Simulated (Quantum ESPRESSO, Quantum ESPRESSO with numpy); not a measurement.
# Strain and the band edges of GeCl2 (invented, CdI2 type), part 2 of 2

Wanted: volume and shear deformation potentials of GeCl2 (invented, CdI2 type), with elastic constants from the same runs. The cell was relaxed beforehand at this level; its volume lies 15.0 % over that of the starting entry.

Quantum ESPRESSO 7.5; DFT PBEsol, scalar-relativistic, plane waves, GBRV ultrasoft pseudopotentials.

So far. Step 2 (Ground state): At this level the gap is 2.34 eV on the k-mesh of the self-consistent run, which can miss the band edges. Step 3 (Curvature at the band edges): The refined gap is 2.342 eV, within a few meV of the value on the ground-state mesh.

## (14) Ground state of the strained cell: along z, -1 %

The cell differs from the one that the last finished run ended in (c 6.299 → 6.174 Å).

The input, relax.in:

```
&CONTROL
  calculation   = 'relax'
  prefix        = 'x'
  outdir        = './tmp'
  pseudo_dir    = './pseudo'
  tprnfor       = .true.
  tstress       = .true.
  forc_conv_thr = 1.5d-04
  etot_conv_thr = 1.0d-06
  nstep         = 40
/
&SYSTEM
  ibrav       = 0
  nat         = 3
  ntyp        = 2
  ecutwfc     = 45.0
  ecutrho     = 270.0
  occupations = 'fixed'
  nbnd        = 16
/
&ELECTRONS
  conv_thr         = 1.0d-10
  mixing_beta      = 0.7
  electron_maxstep = 100
/
&IONS
/
ATOMIC_SPECIES
 Ge     72.6300  Ge.upf
 Cl     35.4500  Cl.upf
CELL_PARAMETERS angstrom
     3.851353676    0.000000000    0.000000000
    -1.925676838    3.335370122    0.000000000
     0.000000000    0.000000000    6.174266450
ATOMIC_POSITIONS crystal
 Ge     0.000000000   0.000000000   0.000000000
 Cl     0.333333333   0.666666667   0.235286238
 Cl     0.666666667   0.333333333   0.764713762
K_POINTS automatic
 6 6 4 0 0 0
```

Started as:

```bash
$ OMP_NUM_THREADS=1 mpirun -n 4 pw.x -nk 4 -in relax.in > relax.out
```

Run time: 28 s. Hardware: 4 MPI ranks of Arm Neoverse V2, shared host; peak memory 0.15 GiB; 1.9 min of CPU time.

The relaxation ends 0.3 meV an atom lower, with a largest force of 9.7e-5 eV/Å.

## (15) Strained cell: along z, -1 %

The input, bands.in:

```
&CONTROL
  verbosity = 'high'
  calculation   = 'bands'
  prefix        = 'x'
  outdir        = './tmp'
  pseudo_dir    = './pseudo'
/
&SYSTEM
  nbnd = 20
  ibrav       = 0
  nat         = 3
  ntyp        = 2
  ecutwfc     = 45.0
  ecutrho     = 270.0
  occupations = 'fixed'
/
&ELECTRONS
  diago_full_acc = .true.
  diago_thr_init = 1.0d-9
  conv_thr         = 1.0d-10
  mixing_beta      = 0.7
  electron_maxstep = 100
/
ATOMIC_SPECIES
 Ge     72.6300  Ge.upf
 Cl     35.4500  Cl.upf
CELL_PARAMETERS angstrom
     3.851353676    0.000000000    0.000000000
    -1.925676838    3.335370122    0.000000000
     0.000000000    0.000000000    6.174266450
ATOMIC_POSITIONS crystal
 Ge     0.000000000   0.000000000   0.000000000
 Cl     0.333333333   0.666666667   0.237576505
 Cl     0.666666667   0.333333333   0.762423495
K_POINTS crystal
 2
   0.000000000  0.000000000  0.500000000 1
   0.333333333  0.333333333  0.500000000 1
```

Started as:

```bash
$ OMP_NUM_THREADS=1 mpirun -n 4 pw.x -nk 4 -in bands.in > bands.out
```

Wall time 1.4 s (4 MPI ranks); peak memory 0.15 GiB.

From the highest filled level of the list; bands 1 to 14 are filled. Levels at the listed points:

```
    k1      k2   k3  band 12 (eV)  band 13 (eV)  band 14 (eV)  band 15 (eV)  band 16 (eV)  band 17 (eV)
     0       0  0.5        -1.969        -1.969       -0.3708         2.326         3.849         3.849
0.3333  0.3333  0.5        -1.893        -1.893             0         4.237         4.237         4.928
```

## (16) Deformation potentials

Levels of different cells share no zero. Differences between bands need none; single edges are taken against the potential at the nuclei and a deep semicore band.

This step: DFT PBEsol, scalar-relativistic, plane waves, GBRV ultrasoft pseudopotentials (Quantum ESPRESSO with numpy post-processing).

Numbers from this step:

| Quantity | Value |
| --- | --- |
| modulus for uniform scaling (Voigt) | 13.2 GPa |
| conduction volume potential | -1.62 eV, from the deepest semicore band |
| valence volume potential | 0.24 eV, from the deepest semicore band |
| longitudinal constants | 41.7, 41.7, 4.4 GPa, along x, y and z of the run's Cartesian frame, ions relaxed |
| effective acoustic potentials | 1.95, 1.07 eV, electrons and holes, as the scattering model takes them: the volume part, with a shear part where a uniaxial potential or b and d were obtained; below cubic symmetry the r.m.s. over the strain directions that were run, each counted once |
| bulk modulus | 4.1 GPa |
| volume deformation potential of the gap | -1.86 eV, dE_gap/dlnV |
| pressure coefficient of the gap | -261.6 meV/GPa |

Central differences at +-0.01; hydro per unit volume strain; mean over a degenerate set; potential at the nuclei: smooth potential under a Gaussian of 0.2 Å, mean over atoms; neither reference gives absolute potentials. Deformation, by row:

```
strain        band  point  kx (Å⁻¹)  ky (Å⁻¹)  kz (Å⁻¹)  dE/d(strain), from the electrostatic potential at the nuclei (eV)  the same from the deepest semicore band (eV)  lowest branch less the mean (eV)  highest branch less the mean (eV)
 hydro  conduction      A         0         0    -0.504                                                             -2.678                                         -1.62                                 -                                  -
 hydro     valence      H     0.544    -0.942    -0.504                                                             -0.818                                          0.24                                 -                                  -
    xx  conduction      A         0         0    -0.504                                                             -4.176                                        -2.731                                 -                                  -
    xx     valence      H     0.544    -0.942    -0.504                                                             -0.464                                          0.98                                 -                                  -
    zz  conduction      A         0         0    -0.504                                                              0.252                                         0.402                                 -                                  -
    zz     valence      H     0.544    -0.942    -0.504                                                             -1.294                                        -1.144                                 -                                  -
```

One per cent more volume, by uniform scaling, moves the gap of 2.34 eV by -19 meV.

## (17) What came out

| Quantity | Value |
| --- | --- |
| modulus for uniform scaling (Voigt) | 13.2 GPa |
| conduction volume potential | -1.62 eV, from the deepest semicore band |
| valence volume potential | 0.24 eV, from the deepest semicore band |
| longitudinal constants | 41.7, 41.7, 4.4 GPa, along x, y and z of the run's Cartesian frame, ions relaxed |
| effective acoustic potentials | 1.95, 1.07 eV, electrons and holes, as the scattering model takes them: the volume part, with a shear part where a uniaxial potential or b and d were obtained; below cubic symmetry the r.m.s. over the strain directions that were run, each counted once |
| bulk modulus | 4.1 GPa |
| volume deformation potential of the gap | -1.86 eV, dE_gap/dlnV |
| pressure coefficient of the gap | -261.6 meV/GPa |

What this shows: The gap changes by -1.86 eV per unit of uniform volume strain, and by -262 meV per GPa of hydrostatic pressure. Uniform shrinking of the cell opens the gap. Pressure strains the axes unevenly, the soft one most, so the pressure coefficient follows from the strain along each axis and is not the volume potential over the bulk modulus. Differences between bands need no reference. Shifts of a single edge depend on the reference, and neither one used here is absolute. Spin–orbit coupling is left out, which can shift and split bands of the heavier elements. The structure was built on a prototype and is not known to exist; its stability against other structures was not tested. If the crystal is layered, the relaxed spacing and all that follows from it lack the dispersion forces that bind the layers. Below cubic symmetry pressure strains the axes unequally, so the pressure coefficient is built from the potentials along the axes and differs from −a/B.

[Launcher and loader lines and one remark on files are left out of these logs.]

[Logs are printed without paths, hosts, clocks, repeated set-up lines and the standing remarks that a program may print on its own settings, such as how far it seeks lower states.]

[Hosts, paths, dates, database ids (printed as entryN), source tags and the programs' standing remarks are cut or masked in the printed files.]
